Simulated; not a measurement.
# CaSe/CaS: short-period superlattices, part 3 of 3

Wanted: band edges and complex bands along the stacking of CaSe/CaS. The crystals are CaSe rock salt(001) and CaS rock salt(001), on a common net of side 4.126 Å (-2.1 % and +2.2 % against typed lattice constants near PBE's). Layer spacings come from each crystal relaxed along the normal on that net, and the joins take the mean spacing. The stacks are then relaxed. The first steps treat the bulk crystals alone. PBEsol has lattice constants of its own, so the true strain differs.

PBEsol DFT, plane waves, PAW files (the session's first sound run).

So far, gap on path (eV): step 3 (band edges, strain -0.021, crystal CaSe rock salt(001)) 1.85; step 5 (the bulk crystal and its band edges, strain 0.0219, crystal CaS rock salt(001)) 2.26; step 7 (band edges of the superlattice, atomic layers of each crystal 2×2, k-mesh 6×6×2) 1.99; step 10 (band edges of the superlattice, atomic layers of each crystal 4×2, k-mesh 6×6×2) 1.92.

### 12. Relaxation, stack CaSe 2 / CaS 1, atomic layers of each crystal 2×1

This step: PBEsol DFT, plane waves, PAW files.

System of this step: CaSe (2) / CaS (1). The cell holds 6 atoms: 2 Se, 3 Ca and 1 S. Cell: a = 4.126 Å, b = 4.126 Å, c = 9.142 Å, α = 77.0°, β = 77.0°, γ = 90.0°. Regions: 0: CaSe, 4 atoms (2 Se and 2 Ca); 1: CaS, 2 atoms (1 S and 1 Ca). The structure's axis is c.

File input.yaml:

```yaml
crystal:
  lattice:
    - [4.126, 0.0, 0.0]
    - [0.0, 4.126, 0.0]
    - [2.063, 2.063, 8.6636810944]
  atoms:
    - { symbol: Se, position: [0.0, 0.0, 0.0] }
    - { symbol: Ca, position: [0.5, 0.5, 0.0] }
    - { symbol: Se, position: [0.3303529452, 0.3303529452, 0.3392941097] }
    - { symbol: Ca, position: [-0.1696470548, -0.1696470548, 0.3392941097] }
    - { symbol: S, position: [-0.3348235274, -0.3348235274, 0.6696470548] }
    - { symbol: Ca, position: [0.1651764726, 0.1651764726, 0.6696470548] }
kpoints:
  mp_grid: { grid: [6, 6, 4] }
scf:
  occupations: { method: fixed }
  max_iter: 120
hamiltonian:
  xc: pbesol
output:
  eigenvalues: false
  forces: true
relax:
  f_tol: 0.02
  max_steps: 40
```

The run is started by

```
dft run input.yaml --threads 8 --pin off --max-ram 20480MiB --backend cpu --events-out ev --progress --plain --runs-dir out
```

Elapsed: 5.8 s, on 8 threads of Intel Xeon Platinum 8375C at 2.90GHz (Ice Lake), shared host; peak memory 0.77 GiB; 41 s of CPU time.

Relaxation path:

```
step  energy less that of the first step (eV)  largest force component (eV/Å)
   1                                   0.0000                          0.2046
   2                                   0.0118                          0.3149
   3                                  -0.0132                          0.0104
```

Relaxation step 2 was tried and not accepted.

The atoms that moved most (Å):

```
atom     dx     dy      dz  length
 Ca2  0.000  0.000  -0.038   0.038
 Ca4  0.000  0.000   0.038   0.038
 Se3  0.000  0.000  -0.029   0.029
 Se1  0.000  0.000   0.029   0.029
```

Final coordinates:

```xyz
6
Lattice="4.1260 0.0000 0.0000 0.0000 4.1260 0.0000 2.0630 2.0630 8.6637" Properties=species:S:1:pos:R:3 pbc="T T T"
Se    0.0000    0.0000    0.0291
Ca    2.0630    2.0630   -0.0381
Se    2.0630    2.0630    2.9104
Ca    0.0000    0.0000    2.9776
S     0.0000    0.0000    5.8016
Ca    2.0630    2.0630    5.8016
```

The largest force component on a free atom ends at 0.010 eV/Å.

### 13. Band edges of the superlattice, atomic layers of each crystal 2×1, k-mesh 6×6×4

File input.yaml:

```yaml
crystal:
  lattice:
    - [4.126, 0.0, 0.0]
    - [0.0, 4.126, 0.0]
    - [2.063, 2.063, 8.6636810944]
  atoms:
    - { symbol: Se, position: [-0.001681192, -0.001681192, 0.003362303] }
    - { symbol: Ca, position: [0.5021984126, 0.5021984126, -0.0043969196] }
    - { symbol: Se, position: [0.3320341372, 0.3320341372, 0.3359318067] }
    - { symbol: Ca, position: [-0.1718454674, -0.1718454674, 0.3436910292] }
    - { symbol: S, position: [-0.3348235274, -0.3348235274, 0.6696470548] }
    - { symbol: Ca, position: [0.1651764726, 0.1651764726, 0.6696470548] }
kpoints:
  mp_grid: { grid: [6, 6, 4] }
  band_path: { path: [VBM, CBM], npoints: 24 }
scf:
  occupations: { method: fixed }
  max_iter: 120
hamiltonian:
  xc: pbesol
output:
  eigenvalues: true
  write_potential: true
  write_density: true
  volumetric_format: npy
```

Elapsed: 8.2 s, on 8 threads; peak memory 0.73 GiB.

The electronic bands at the labelled points (eV, zero at the Fermi level (highest filled level under fixed occupations); v1 is the highest filled band, c1 the lowest empty one):

```
  point     v4     v3     v2     v1    c1    c2    c3    c4
    VBM  -0.76  -0.04   0.00   0.00  2.30  2.32  3.46  3.73
halfway  -0.66  -0.57  -0.11  -0.11  2.05  2.71  3.63  3.76
    CBM  -0.51  -0.51  -0.27  -0.27  1.96  3.12  3.28  4.05
```

The searched edges give 1.96 eV, as on the mesh.

### 14. Minibands and complex bands along the stacking, atomic layers of each crystal 2×1, k-mesh 6×6×4

This step: PBEsol DFT, plane waves, PAW files; complex bands by layer matching along the plane's normal.

input.yaml, as its differences from that of step 13:

```diff
@@ -14,3 +14,2 @@
   mp_grid: { grid: [6, 6, 4] }
-  band_path: { path: [VBM, CBM], npoints: 24 }
 scf:
@@ -22,4 +21,6 @@
   eigenvalues: true
-  write_potential: true
-  write_density: true
-  volumetric_format: npy
+  transmission:
+    leads: [[0, 0]]
+    kpoints: [[0.0, 0.0], [0.5, 0.0]]
+    e_range: [-1.5, 3.46]
+    de: 0.07
```

It took 8 s on 8 threads; peak memory 0.98 GiB; 51 s of CPU time.

At the listed wavevectors the last open channel is at -0.03 eV and the next at +2.00 eV on the grid. At +0.95 eV, the grid energy nearest the filling level (the middle of the gap on the SCF mesh), the slowest state at the listed wavevectors decays with κ = 0.179 Å⁻¹, its amplitude falling by e over 5.6 Å.

### 15. The same cell, other settings

This step: PBEsol DFT, plane waves, PAW files; complex bands by layer matching along the plane's normal; changed: hamiltonian.dispersion = "d3bj", basis.ecutwfc = "14.7 Ry".

This run repeats an earlier one, its twin (the minibands run), with two settings changed (hamiltonian.dispersion, basis.ecutwfc; files written aside). It is meant to test that a pairwise dispersion term, which adds to the energy and not to the potential, leaves the transmission of fixed atoms as it is and whether the cutoff is converged.

input.yaml, as its differences from that of step 14:

```diff
@@ -19,2 +19,3 @@
   xc: pbesol
+  dispersion: d3bj
 output:
@@ -26 +27,3 @@
     de: 0.07
+basis:
+  ecutwfc: "14.7 Ry"
```

Wall time 2.9 s (8 threads); peak memory 0.49 GiB; 14 s of CPU time.

Residual by cycle:

cycle, log10 residual and a bar from the least value:
```
        1       -0.4 ##############################
        2       -0.9 ############################
        3       -2.2 #######################
        4       -3.3 ####################
        5       -4.9 ##############
        6       -5.8 ##########
        7       -7.0 ######
        8       -8.6
```

The run finished with changed settings (hamiltonian.dispersion = "d3bj" and basis.ecutwfc = "14.7 Ry"); it serves as a test.

The two runs compared:

```
                                                       quantity  this run  sound run  difference
                                              Fermi energy (eV)    6.8105     6.8343     -0.0238
                                         gap on the k-mesh (eV)    2.1547     1.9587       0.196
         decay constant at the filling level, zone centre (Å⁻¹)   0.18618    0.17946     0.00672
decay constant at the filling level, slowest listed point (Å⁻¹)    0.1862     0.1795     0.00670
```

The two runs differ clearly in the gap on the k-mesh: 2.15 eV against 1.96 eV.

### 16. What came out

- gap, 2+2 layers: 1.99 eV
- gap, 4+2 layers: 1.92 eV
- gap, 2+1 layers: 1.96 eV
- least decay at +1.02 eV, listed points, 2+2 layers: 0.190 Å⁻¹
- least decay at +0.95 eV, listed points, 4+2 layers: 0.181 Å⁻¹
- least decay at +0.95 eV, listed points, 2+1 layers: 0.179 Å⁻¹

In words: The gap is smallest for 4+2 layers and largest for 2+2, a spread of 0.078 eV (1.92 to 1.99 eV). Only the first crystal's layer differs between these two. Thickening the first crystal alone, from 2 to 4 planes, takes the gap from 1.99 to 1.92 eV. A semilocal functional narrows gaps.

[Logs are printed without paths, hosts, clocks, repeated set-up lines and the standing remarks that a program may print on its own settings, such as how far it seeks lower states.]

[Hosts, paths, dates, database ids (printed as entryN), source tags and the programs' standing remarks are cut or masked in the printed files.]
